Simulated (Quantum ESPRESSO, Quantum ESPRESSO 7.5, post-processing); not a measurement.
## In2Te2, 1 layer: a series in the field along the normal

Aim: how the results for In2Te2, 1 layer change with the field along the normal.

Method: plane-wave DFT, PBE, GBRV ultrasoft pseudopotentials (geometry by pw.x at PBE-D3(BJ), GBRV ultrasoft), in Quantum ESPRESSO 7.5.

This is a report of a sequence of runs, with most program output left out.

**1. Set-up**

The cell holds 4 atoms: 2 Te and 2 In. Its edges and angles: a = 4.415 Å, b = 4.415 Å, c = 22.299 Å, α = 90.0°, β = 90.0°, γ = 120.0°. It derives from In2Te2. Vacuum lies along c.

Set-up: Cell and atoms are relaxed without a field with a D3(BJ) correction and then held. Sawtooth field with dipole correction, 17 Å of vacuum in the starting cell, Fermi-Dirac smearing of 0.002 Ry; bands along a path at each field.

Members -0.05, 0.1, -0.1, 0.2, -0.2, 0.3 and -0.3 took the same steps and show in the table alone.

**2. Variable-cell relaxation of the reference**

What the set-up leaves free in this member is relaxed.

Contents of ref.relax.in:

```
&control
  prefix = 'ref.relax'
  outdir = './out'
  pseudo_dir = './pseudo'
  nstep = 80
  forc_conv_thr = 0.0004
  calculation = 'vc-relax'
  etot_conv_thr = 1e-06
/
&system
  ibrav = 0
  nat = 4
  ntyp = 2
  ecutwfc = 50
  ecutrho = 250
  vdw_corr = 'grimme-d3'
  dftd3_version = 4
  occupations = 'smearing'
  smearing = 'fd'
  degauss = 0.004
/
&electrons
  conv_thr = 1e-09
  mixing_beta = 0.4
  electron_maxstep = 120
  mixing_mode = 'plain'
/
&ions
/
&cell
  cell_dofree = '2Dxy'
  press_conv_thr = 0.3
/
ATOMIC_SPECIES
  Te  127.6000  te_pbe_v1.uspp.F.UPF
  In  114.8180  in_pbe_v1.4.uspp.F.UPF
CELL_PARAMETERS angstrom
  4.41480000000000 0.00000000000000 0.00000000000000
  -2.20740000000000 3.82332895262754 0.00000000000000
  0.00000000000000 0.00000000000000 22.29933350320773
ATOMIC_POSITIONS crystal
  Te  0.333333333300 0.666666666700 0.381177311814
  In  0.000000000000 0.000000000000 0.436320966732
  In  0.000000000000 0.000000000000 0.563679033268
  Te  0.333333333300 0.666666666700 0.618822688186
K_POINTS automatic
  6 6 1 0 0 0
```

On the command line:

```sh
$ OMP_NUM_THREADS=1 mpirun -n 4 pw.x -nk 2 -in ref.relax.in > ref.relax.out
```

Wall time 3.1 min (4 MPI ranks of AMD EPYC 9B45 (Zen 5), shared host); peak memory 0.97 GiB; 12 min of CPU time.

Step by step:

| step | energy less that of the first step (eV) | largest force (eV/Å) | volume (Å³) |
| --- | --- | --- | --- |
| 1 | 0.0000 | 0.7826 | 376.40 |
| 2 | -0.0341 | 0.5025 | 376.63 |
| 3 | -0.0585 | 0.3018 | 376.61 |
| 4 | -0.0685 | 0.1554 | 376.06 |
| 5 | -0.0720 | 0.1917 | 375.40 |
| 6 | -0.0764 | 0.2007 | 374.53 |
| 7 | -0.0832 | 0.1895 | 373.06 |
| 8 | -0.0923 | 0.1538 | 370.67 |
| 9 | -0.1022 | 0.0845 | 366.84 |
| 10 | -0.1066 | 0.0578 | 362.27 |
| 11 | -0.1069 | 0.0469 | 361.86 |
| 12 | -0.1073 | 0.0414 | 361.40 |
| 13 | -0.1079 | 0.0505 | 360.73 |
| 14 | -0.1083 | 0.0431 | 359.71 |
| 15 | -0.1084 | 0.0233 | 359.40 |
| 16 | -0.1085 | 0.0041 | 359.37 |
| 17 | -0.1085 | 0.0004 | 359.43 |
| 18 | -0.1078 | 0.0002 | 359.43 |

| cell as run | before | after | change |
| --- | --- | --- | --- |
| a (Å) | 4.415 | 4.314 | -2.3 % |
| b (Å) | 4.415 | 4.314 | -2.3 % |

The atoms that moved most (Å, along periodic axes as changes of fractional coordinates times the final cell, across vacuum about the mean position):

| atom | dx | dy | dz | length |
| --- | --- | --- | --- | --- |
| Te4 | 0.000 | 0.000 | 0.151 | 0.151 |
| Te1 | 0.000 | 0.000 | -0.151 | 0.151 |
| In3 | 0.000 | 0.000 | -0.026 | 0.026 |
| In2 | 0.000 | 0.000 | 0.026 | 0.026 |

 The last row is no step: it is a fresh SCF in the final cell with a new plane-wave basis, +1 meV from the row before.

Numbers from this step:

| Quantity | Value |
| --- | --- |
| free energy | -4355.5193 eV |
| Fermi energy | -0.4474 eV |

**3. Self-consistent run, 0 V/Å**

The self-consistent run of this member.

Level of this step: plane-wave DFT, PBE, GBRV ultrasoft pseudopotentials (Quantum ESPRESSO 7.5).

Contents of m0.scf.in:

```
&control
  prefix = 'm0.scf'
  outdir = './out'
  pseudo_dir = './pseudo'
  calculation = 'scf'
  tprnfor = .true.
  tefield = .true.
  dipfield = .true.
/
&system
  ibrav = 0
  nat = 4
  ntyp = 2
  ecutwfc = 40
  ecutrho = 200
  occupations = 'smearing'
  smearing = 'fd'
  degauss = 0.002
  edir = 3
  emaxpos = 0.97
  eopreg = 0.04
  eamp = 0.0
  nbnd = 25
/
&electrons
  conv_thr = 1e-09
  mixing_beta = 0.4
  electron_maxstep = 120
  mixing_mode = 'plain'
/
ATOMIC_SPECIES
  Te  127.6000  te_pbe_v1.uspp.F.UPF
  In  114.8180  in_pbe_v1.4.uspp.F.UPF
CELL_PARAMETERS angstrom
  4.31414513400000 0.00000000000000 0.00000000000000
  -2.15707256700000 3.73615928200000 0.00000000000000
  0.00000000000000 0.00000000000000 22.29933350300000
ATOMIC_POSITIONS crystal
  Te  0.333333333300 0.666666666700 0.374384776300
  In  0.000000000000 0.000000000000 0.437494198400
  In  0.000000000000 0.000000000000 0.562505801600
  Te  0.333333333300 0.666666666700 0.625615223700
K_POINTS automatic
  6 6 1 0 0 0
```

On the command line:

```sh
$ OMP_NUM_THREADS=1 mpirun -n 4 pw.x -nk 2 -in m0.scf.in > m0.scf.out
```

The job ended after 21 s (4 MPI ranks; peak memory 0.45 GiB; 83 s of CPU time).

This step gave:

| Quantity | Value |
| --- | --- |
| free energy | -4354.4778 eV |
| Fermi energy | -0.5423 eV |
| dipole along the normal | 2.08e-5 e·Å |
| valence top, on the run's zero | -1.282 eV |
| conduction bottom, on the run's zero | 0.3371 eV |
| gap by band count | 1.620 eV |

**4. Electrostatic potential, 0 V/Å**

plot_num = 11 writes the bare and Hartree potential, from which vacuum levels or, in a crystal, the mean potential are read.

Contents of m0.pot.in:

```
&inputpp
  prefix = 'm0.scf'
  outdir = './out'
  filplot = 'm0.pot.dat'
  plot_num = 11
/
```

On the command line:

```sh
$ OMP_NUM_THREADS=1 mpirun -n 4 pp.x -in m0.pot.in > m0.pot.out
```

Wall time 1.4 s (4 MPI ranks); peak memory 0.13 GiB.

This step gave:

```
slope of the potential above                                          : 8.63e-5 eV/Å
upper vacuum line continued to the top atoms, over the valence top    : 5.473 eV
slope of the potential below                                          : -6.70e-5 eV/Å
lower vacuum line continued to the bottom atoms, over the valence top : 5.473 eV
vacuum level at the upper face over the valence top of the mesh       : 5.473 eV
vacuum level at the lower face over the valence top of the mesh       : 5.473 eV
```

Electrostatic potential energy of an electron, with the sawtooth; zero at the highest filled level of the SCF mesh. The potential energy, planar mean by z:

z (Å), potential energy, planar mean (eV) and a bar from the least value:
```
      0.0        5.5 #################
      0.5        5.5 #################
      1.0        5.5 #################
      1.5        5.5 #################
      2.0        5.5 #################
      2.5        5.5 #################
      3.0        5.5 #################
      3.5        5.5 #################
      4.0        5.5 #################
      4.5        5.5 #################
      5.0        5.5 #################
      5.5        5.5 #################
      6.0        5.4 #################
      6.5        5.2 ################
      7.0        4.4 ###############
      7.5        3.0 ##############
      8.0       12.4 #########################
      8.5       14.7 ############################
      9.0        0.7 ##########
      9.5       -7.3 
     10.0       -6.4 #
     10.5       -0.6 #########
     11.0        3.0 #############
     11.5        2.2 #############
     12.0       -3.1 ######
     12.5       -7.5 
     13.0       -6.1 ##
     13.5        7.4 ###################
     14.0       15.9 ##############################
     14.5        7.8 ####################
     15.0        3.1 ##############
     15.5        4.8 ################
     16.0        5.3 ################
     16.5        5.4 #################
     17.0        5.5 #################
     17.5        5.5 #################
     18.0        5.5 #################
     18.5        5.5 #################
     19.0        5.5 #################
     19.5        5.5 #################
     20.0        5.5 #################
     20.5        5.5 #################
     21.0        5.5 #################
     21.5        5.5 #################
     22.0        5.5 #################
```

**5. Bands along a path, 0 V/Å**

Bands along a path place the edges.

m0.bands.in is the input of step 3 with these lines changed:

```diff
@@ -1,7 +1,6 @@
 &control
-  prefix = 'm0.scf'
+  prefix = 'm0.bands'
   outdir = './out'
   pseudo_dir = './pseudo'
-  calculation = 'scf'
-  tprnfor = .true.
+  calculation = 'bands'
   tefield = .true.
@@ -25,6 +24,6 @@
 &electrons
-  conv_thr = 1e-09
+  conv_thr = 1e-07
   mixing_beta = 0.4
   electron_maxstep = 120
-  mixing_mode = 'plain'
+  mixing_mode = 'local-TF'
 /
@@ -42,3 +41,7 @@
   Te  0.333333333300 0.666666666700 0.625615223700
-K_POINTS automatic
-  6 6 1 0 0 0
+K_POINTS crystal_b
+4
+  0.0000000000 0.0000000000 0.0000000000 10
+  0.5000000000 0.0000000000 0.0000000000 10
+  0.3333333333 0.3333333333 0.0000000000 10
+  0.0000000000 0.0000000000 0.0000000000 1
```

On the command line:

```sh
$ cp -r out/m0.scf.save out/m0.bands.save
$ cp out/m0.scf.xml out/m0.bands.xml
$ OMP_NUM_THREADS=1 mpirun -n 4 pw.x -nk 4 -in m0.bands.in > m0.bands.out
```

Wall time 17 s (4 MPI ranks); peak memory 0.48 GiB.

This step gave:

```
valence top, on the run's zero : -1.260 eV
gap by band count              : 1.597 eV
```

Band numbers count within the set of bands kept for display. Electronic bands along the path, in eV, zero at the highest filled level of the SCF mesh; v1 is the highest filled band, c1 the lowest empty one:

| point | v4 | v3 | v2 | v1 | c1 | c2 | c3 | c4 |
| --- | --- | --- | --- | --- | --- | --- | --- | --- |
| Γ | -0.24 | -0.13 | -0.13 | -0.03 | 1.62 | 2.49 | 3.95 | 3.95 |
| halfway | -1.56 | -0.87 | -0.69 | -0.14 | 2.36 | 2.42 | 4.26 | 4.36 |
| M | -1.34 | -1.34 | -1.12 | -1.02 | 1.65 | 2.20 | 3.72 | 3.76 |
| halfway | -1.99 | -1.75 | -1.15 | -1.05 | 2.18 | 2.59 | 3.81 | 4.45 |
| K | -2.53 | -1.57 | -1.28 | -1.07 | 2.33 | 2.43 | 3.93 | 4.45 |
| halfway | -1.49 | -1.45 | -1.19 | -0.19 | 2.67 | 2.97 | 3.69 | 4.57 |
| Γ | -0.24 | -0.13 | -0.13 | -0.03 | 1.62 | 2.49 | 3.95 | 3.95 |

Along this path the valence top lies between K and Γ and the conduction bottom at Γ.

**6. Self-consistent run, 0.05 V/Å**

m1.scf.in is the input of step 3 with these lines changed:

```diff
@@ -1,3 +1,3 @@
 &control
-  prefix = 'm0.scf'
+  prefix = 'm1.scf'
   outdir = './out'
@@ -21,3 +21,3 @@
   eopreg = 0.04
-  eamp = 0.0
+  eamp = 0.00097235
   nbnd = 25
@@ -29,2 +29,3 @@
   mixing_mode = 'plain'
+  startingpot = 'file'
 /
```

On the command line:

```sh
$ cp -r out/m0.scf.save out/m1.scf.save
$ OMP_NUM_THREADS=1 mpirun -n 4 pw.x -nk 2 -in m1.scf.in > m1.scf.out
```

It took 15 s on 4 MPI ranks; peak memory 0.51 GiB.

Read from the output:

```
free energy                          : -4354.4787 eV
Fermi energy                         : -0.5359 eV
dipole along the normal              : 0.03527 e·Å
valence top, on the run's zero       : -1.275 eV
conduction bottom, on the run's zero : 0.3441 eV
gap by band count                    : 1.619 eV
```

**7. Ground state, 0.4 V/Å**

m9.scf.in is the input of step 6 with these lines changed:

```diff
@@ -1,3 +1,3 @@
 &control
-  prefix = 'm1.scf'
+  prefix = 'm9.scf'
   outdir = './out'
@@ -21,3 +21,3 @@
   eopreg = 0.04
-  eamp = 0.00097235
+  eamp = 0.00777876
   nbnd = 25
```

On the command line:

```sh
$ cp -r out/m0.scf.save out/m9.scf.save
$ OMP_NUM_THREADS=1 mpirun -n 4 pw.x -nk 2 -in m9.scf.in > m9.scf.out
```

It took 29 s on 4 MPI ranks; peak memory 0.66 GiB.

Numbers from this step:

```
free energy                          : -4354.5343 eV
Fermi energy                         : -0.2297 eV
dipole along the normal              : 0.2824 e·Å
valence top, on the run's zero       : -1.234 eV
conduction bottom, on the run's zero : 0.3806 eV
gap by band count                    : 1.615 eV
```

**8. Self-consistent run, -0.4 V/Å**

m10.scf.in is the input of step 7 with these lines changed:

```diff
@@ -1,3 +1,3 @@
 &control
-  prefix = 'm9.scf'
+  prefix = 'm10.scf'
   outdir = './out'
@@ -21,3 +21,3 @@
   eopreg = 0.04
-  eamp = 0.00777876
+  eamp = -0.00777876
   nbnd = 25
```

On the command line:

```sh
$ cp -r out/m0.scf.save out/m10.scf.save
$ OMP_NUM_THREADS=1 mpirun -n 4 pw.x -nk 2 -in m10.scf.in > m10.scf.out
```

Elapsed: 26 s, on 4 MPI ranks; peak memory 0.62 GiB.

Read from the output:

| Item | Value |
| --- | --- |
| Fermi energy | -0.4314 eV |
| dipole along the normal | -0.2825 e·Å |
| valence top, on the run's zero | -1.349 eV |
| conduction bottom, on the run's zero | 0.2656 eV |

**9. The series side by side**

The series in one table, energies over the lowest:

| the field along the normal | dipole (e Å) | gap along the path (eV) | upper vacuum line at the top atoms, over the zero (eV) | lower vacuum line at the bottom atoms, over the zero (eV) | energy (eV) |
| --- | --- | --- | --- | --- | --- |
| -0.4 V/Å | -0.2825 | 1.593 | 5.953 | 5.024 | 0.0000 |
| -0.3 V/Å | -0.2118 | 1.595 | 5.829 | 5.134 | 0.0247 |
| -0.2 V/Å | -0.1411 | 1.596 | 5.708 | 5.245 | 0.0424 |
| -0.1 V/Å | -0.07052 | 1.597 | 5.589 | 5.358 | 0.0529 |
| -0.05 V/Å | -0.03525 | 1.597 | 5.531 | 5.415 | 0.0556 |
| 0 V/Å | 2.082e-05 | 1.597 | 5.473 | 5.473 | 0.0565 |
| 0.05 V/Å | 0.03527 | 1.597 | 5.415 | 5.531 | 0.0556 |
| 0.1 V/Å | 0.07052 | 1.597 | 5.358 | 5.589 | 0.0529 |
| 0.2 V/Å | 0.1411 | 1.596 | 5.245 | 5.708 | 0.0424 |
| 0.3 V/Å | 0.2118 | 1.595 | 5.134 | 5.83 | 0.0247 |
| 0.4 V/Å | 0.2824 | 1.593 | 5.024 | 5.953 | 0.0000 |

**10. Worked from the printed numbers**

4πα/A = 180.95 × 0.7052 e Å²/V / 16.118 Å² = 7.92 Å.

In linear response the energy changes by −(p₀ + p)E/2: at 0.2 V/Å, −(0.0000 + 0.1411) × 0.2/2 = -0.0141 eV; the runs give -0.0141 eV.

**11. What came out**

```yaml
4pi_alpha_a_from_the_weak_fields: 7.92 Å
gap_along_the_path_at_minus_0p4_v_a_and_at_0p4_v_a: 1.59, 1.59 eV
upper_vacuum_line_at_the_top_atoms_over_the_zero_at_minus_0p4_v_a_and_at_0p4_v_a: 5.95, 5.02 eV
lower_vacuum_line_at_the_bottom_atoms_over_the_zero_at_minus_0p4_v_a_and_at_0p4_v_a: 5.02, 5.95 eV
```

What this shows: The series holds 11 members; 4πα/A from the weak fields: 7.92 Å (PBE, GBRV ultrasoft). The strongest fields leave the weak-field line by 0.2 % of the induced dipole. From -0.4 V/Å to 0.4 V/Å the gap along the path stays within 0.004 eV. From -0.4 V/Å to 0.4 V/Å the upper vacuum line at the top atoms, over the zero falls from 5.95 to 5.02 eV. From -0.4 V/Å to 0.4 V/Å the lower vacuum line at the bottom atoms, over the zero rises from 5.02 to 5.95 eV. Ions are held; semilocal gaps are too small; in strong fields empty levels can belong to the vacuum.

[Logs are printed without paths, hosts, clocks, repeated set-up lines and the standing remarks that a program may print on its own settings, such as how far it seeks lower states.]

[Hosts, paths, dates, database ids (printed as entryN), source tags and the programs' standing remarks are cut or masked in the printed files.]

[Maps of the electrostatic potential energy from the unnamed code leave out the sawtooth potential of an applied field or a dipole correction, so their vacuum need not be flat; planar profiles and work functions include it.]
